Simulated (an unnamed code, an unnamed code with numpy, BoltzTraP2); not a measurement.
# NaTlI2 (invented, CuAu-ordered zincblende type): deformation potentials from strained cells, part 2 of 2

Aim: how do the band edges of NaTlI2 (invented, CuAu-ordered zincblende type) move and split under small strains? The cell was relaxed beforehand at this level; its volume lies 28.4 % over that of the starting entry.

unnamed code; DFT PBEsol, scalar-relativistic, plane waves, PAW.

So far. Step 5 (Strained cell: uniform, -0.5 %): The pressure is 0.17 GPa.

**8. Strained cell: along z, +0.5 % (continued)**

From the run's Fermi level; bands 1 to 28 are filled. Levels at the listed points:

```tsv
k1	k2	k3	band 26 (eV)	band 27 (eV)	band 28 (eV)	band 29 (eV)	band 30 (eV)	band 31 (eV)
0	0	0.5	-2.679	-2.679	-1.686	1.319	2.958	2.958
0.5	0.5	0	-2.959	-2.8	-1.799	1.589	1.589	3.838
0	0.5	0.5	-2.621	-2.604	-2.124	1.894	2.706	2.858
0.5	0	0.5	-2.621	-2.604	-2.124	1.894	2.706	2.858
0.5	0.5	0.5	-3.017	-2.927	-1.319	2.27	2.27	3.672
```

**9. Strained cell: along z, -0.5 %**

The same strain reversed: the difference of the two runs gives the linear term.

The cell differs from the one that the last finished run ended in (c 7.486 → 7.412 Å).

File input.yaml:

```yaml
crystal:
  lattice:
    - [5.2152230948, 0.0, 0.0]
    - [0.0, 5.2152230948, 0.0]
    - [0.0, 0.0, 7.4115681808]
  atoms:
    - { symbol: Na, position: [0.0, 0.0, 0.0] }
    - { symbol: Tl, position: [0.5, 0.5, 0.5] }
    - { symbol: I, position: [0.0, 0.5, 0.2192141479] }
    - { symbol: I, position: [0.5, 0.0, 0.7807858521] }
kpoints:
  mp_grid: { grid: [4, 4, 4] }
hamiltonian:
  xc: pbesol
scf:
  occupations: { method: gaussian, width: 0.01 }
  n_extra_bands: 8
output:
  forces: true
  stress: true
  eigenvalues: true
  eigenstates:
    kpoints:
      - [0.0, 0.0, 0.5]
      - [0.5, 0.5, 0.0]
      - [0.0, 0.5, 0.5]
      - [0.5, 0.0, 0.5]
      - [0.5, 0.5, 0.5]
  write_potential: true
  volumetric_format: npy
relax:
  adjacent_minimum: "off"
  f_tol: 0.002
  max_steps: 30
```

Run with:

```sh
dft run input.yaml --threads 2 --pin off --max-ram 5120MiB --backend cpu --events-out ev --progress --plain --runs-dir out
```

Numbers of over 12 decimals in the logs are rounded to 6 here.

The log of the run:

```text
[...]
Crystal: 4 atoms, lattice volume = 201.584 Å³
Basis set: ecut = 420 eV, 3945 PW (Γ), exchange–correlation on 72×72×100 points (8 copies of the dense FFT grid, shifted against one another)
Bands: 36, of which v1, the nominal top of the filled ones, is band 28 counted from 1 (27 counted from 0)
Symmetry: 8 space group operations
[...]
k-point 17: bands = [... 24 lower, 0.2488, 0.2488, 0.3446, 1.9932, 5.5794, 5.5794, 6.9945, 7.4466, ... 4 higher]
--- Relaxed structure (3 steps of the walk, 3 accepted, 0 SCFs on fresh bases) ---
  F+E_penalty+E_count = -27639.33668419 eV   max|allowed force component| = 4.113e-5 eV/Å
  atoms:
    - { symbol: Na, position: [0, 0.0, 0] }
    - { symbol: Tl, position: [0.500000, 0.500000, 0.5] }
    - { symbol: I, position: [0, 0.500000, 0.218816] }
    - { symbol: I, position: [0.500000, 0.0, 0.781184] }
[key lines of the parts left out:]
SCF converged after 4 iterations
Free energy (F): -27639.336684 eV
Fermi energy:    3.297084 eV
P = ⅓ Tr σ = 0.0537 GPa (0.537 kbar)
```

Run time: 12 s. Hardware: 2 threads of Intel Xeon Platinum 8375C at 2.90GHz (Ice Lake), shared host; peak memory 0.53 GiB; 24 s of CPU time.

From the run's Fermi level; bands 1 to 28 are filled. Levels at the listed points:

```tsv
k1	k2	k3	band 26 (eV)	band 27 (eV)	band 28 (eV)	band 29 (eV)	band 30 (eV)	band 31 (eV)
0	0	0.5	-2.717	-2.717	-1.693	1.304	2.957	2.957
0.5	0.5	0	-2.985	-2.821	-1.806	1.571	1.571	3.839
0	0.5	0.5	-2.64	-2.639	-2.14	1.905	2.687	2.858
0.5	0	0.5	-2.64	-2.639	-2.14	1.905	2.687	2.858
0.5	0.5	0.5	-3.048	-2.953	-1.304	2.282	2.282	3.697
```

**10. Deformation potentials**

Levels of different cells share no zero. Differences between bands need none; single edges are taken against the potential at the nuclei and a deep semicore band.

This step: DFT PBEsol, scalar-relativistic, plane waves, PAW (unnamed code with numpy post-processing).

Numbers from this step:

* modulus for uniform scaling (Voigt): 10.8 GPa
* conduction volume potential: 1.445 eV, from the deepest semicore band
* valence volume potential: 0.167 eV, from the deepest semicore band
* longitudinal constants: 12.1, 12.1, 11.4 GPa, along x, y and z of the run's Cartesian frame, ions relaxed
* effective acoustic potentials: 1.46, 1.36 eV, electrons and holes, as the scattering model takes them: the volume part, with a shear part where a uniaxial potential or b and d were obtained; below cubic symmetry the r.m.s. over the strain directions that were run, each counted once
* bulk modulus: 10.8 GPa
* volume deformation potential of the gap: 1.278 eV, dE_gap/dlnV
* pressure coefficient of the gap: -88.9 meV/GPa

Central differences at +-0.005; hydro per unit volume strain; mean over a degenerate set; potential at the nuclei: smooth potential under a Gaussian of 0.2 Å, mean over atoms; neither reference gives absolute potentials. Deformation, by row:

```tsv
strain	band	point	kx (Å⁻¹)	ky (Å⁻¹)	kz (Å⁻¹)	dE/d(strain), from the electrostatic potential at the nuclei (eV)	the same from the deepest semicore band (eV)	lowest branch less the mean (eV)	highest branch less the mean (eV)
hydro	conduction	Z	0	0	-0.422	-0.164	1.445	-	-
hydro	conduction	M	-0.602	-0.602	0	0.813	2.422	0	0
hydro	conduction	R	0	-0.602	-0.422	-0.384	1.225	-	-
hydro	valence	A	-0.602	-0.602	-0.422	-1.442	0.167	-	-
xx	conduction	Z	0	0	-0.422	-0.325	1.415	-	-
xx	conduction	M	-0.602	-0.602	0	0.969	2.709	-1.44	1.44
xx	conduction	R	0	-0.602	-0.422	0.317	2.057	-	-
xx	conduction	R	-0.602	0	-0.422	0.954	2.695	-	-
xx	valence	A	-0.602	-0.602	-0.422	-0.687	1.054	-	-
zz	conduction	Z	0	0	-0.422	0.153	1.505	-	-
zz	conduction	M	-0.602	-0.602	0	0.492	1.844	0	0
zz	conduction	R	0	-0.602	-0.422	-2.432	-1.079	-	-
zz	valence	A	-0.602	-0.602	-0.422	-2.963	-1.611	-	-
```

One per cent more volume, by uniform scaling, moves the gap of 2.62 eV by +13 meV.

**11. What came out**

```json
{
  "modulus for uniform scaling (Voigt)": "10.8 GPa",
  "conduction volume potential": "1.445 eV, from the deepest semicore band",
  "valence volume potential": "0.167 eV, from the deepest semicore band",
  "longitudinal constants": "12.1, 12.1, 11.4 GPa, along x, y and z of the run's Cartesian frame, ions relaxed",
  "effective acoustic potentials": "1.46, 1.36 eV, electrons and holes, as the scattering model takes them: the volume part, with a shear part where a uniaxial potential or b and d were obtained; below cubic symmetry the r.m.s. over the strain directions that were run, each counted once",
  "bulk modulus": "10.8 GPa",
  "volume deformation potential of the gap": "1.278 eV, dE_gap/dlnV",
  "pressure coefficient of the gap": "-88.9 meV/GPa"
}
```

What this shows: The gap changes by 1.28 eV per unit of uniform volume strain, and by -89 meV per GPa of hydrostatic pressure. Uniform shrinking of the cell narrows the gap. Pressure strains the axes unevenly, so the pressure coefficient follows from the strain along each axis and is not the volume potential over the bulk modulus. Differences between bands need no reference. Shifts of a single edge depend on the reference, and neither one used here is absolute. Spin–orbit coupling is left out, which can shift and split bands of the heavier elements. The structure was built on a prototype and is not known to exist; its stability against other structures was not tested. Below cubic symmetry pressure strains the axes unequally, so the pressure coefficient is built from the potentials along the axes and differs from −a/B.

[Launcher and loader lines and one remark on files are left out of these logs.]

[Logs are printed without paths, hosts, clocks, repeated set-up lines and the standing remarks that a program may print on its own settings, such as how far it seeks lower states.]

[Hosts, paths, dates, database ids (printed as entryN), source tags and the programs' standing remarks are cut or masked in the printed files.]
